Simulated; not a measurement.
# Calculated records

Some values are withheld and marked by numbers in brackets.

### Pb2SeO (built on the sites of a database entry of PbSe): phonons and vibrational spectra

The structure is orthorhombic, space group Amm2 (No. 38). Conventional cell: a = 3.866 Å, b = 3.728 Å, c = 13.024 Å, α = 90.00°, β = 90.00°, γ = 90.00°. Pb has 4 O at 2.75 Å and 2 Se at 3.04 Å nearest. Nearest to Pb lie 1 O at 2.26 Å and 4 Se at 2.97 Å. Se has 6 Pb at 2.97 to 3.04 Å nearest. Nearest to O lie 5 Pb at 2.26 to 2.75 Å. Farther neighbours and most contacts between anions are not listed.

```
Pb Se O
1.0
     1.86414   -6.51208    0.00000
     1.86414    6.51208    0.00000
     0.00000    0.00000    3.86633
Pb Se O
2 1 1
Direct
  0.60572 0.39428 0.75000
  0.32321 0.67679 0.25000
  0.92141 0.07859 0.75000
  0.14967 0.85033 0.25000
```

```
method                                                  : DFT PBEsol, scalar-relativistic, plane waves, PAW
program                                                 : unnamed code
settings of one run                                     : cutoff 420 eV, 8×8×8 k-mesh, fixed occupations
cost                                                    : 5 runs, 6.4 min in all on 8 threads of Intel Xeon Platinum 8488C (Sapphire Rapids), shared host (the runs of this entry)
notes                                                   : The structure was built from a prototype and need not be the compound’s stable phase. The program’s warnings: field response mesh resolution. With the field response the log warns that the k mesh is coarse for the force constants too, so the frequencies may not be converged. Spin-orbit coupling is left out, which can matter for the heavy elements here. The starting cell was built on a prototype and not taken from a measurement, so the phase need not exist. These are harmonic frequencies at zero temperature: anharmonic shifts, linewidths and thermal expansion are left out.
space group after relaxation (within 0.01 Å)            : Amm2
volume per atom                                         : 23.5 Å³
gap on the k-mesh                                       : 0.345 eV
highest optical mode at the zone centre (no LO-TO term) : [1]
top of the zone-centre spectrum with the field          : 391 cm⁻¹
lowest optical zone-centre mode                         : -180 cm⁻¹
mean high-frequency dielectric constant                 : 16.0
largest Born charge (third of the trace)                : 3.66 e
imaginary modes at Γ (the only wavevector solved)       : yes
```

Q: Give the missing entries.

[1] highest optical mode at the zone centre (no LO-TO term) (Pb2SeO (built on the sites of a database entry of PbSe)): 350 cm⁻¹. Without the field, the optical modes at Γ span -180 to 350 cm⁻¹ (negative means imaginary).

[Logs are printed without paths, hosts, clocks, repeated set-up lines and the standing remarks that a program may print on its own settings, such as how far it seeks lower states.]

[Hosts, paths, dates, database ids (printed as entryN), source tags and the programs' standing remarks are cut or masked in the printed files.]
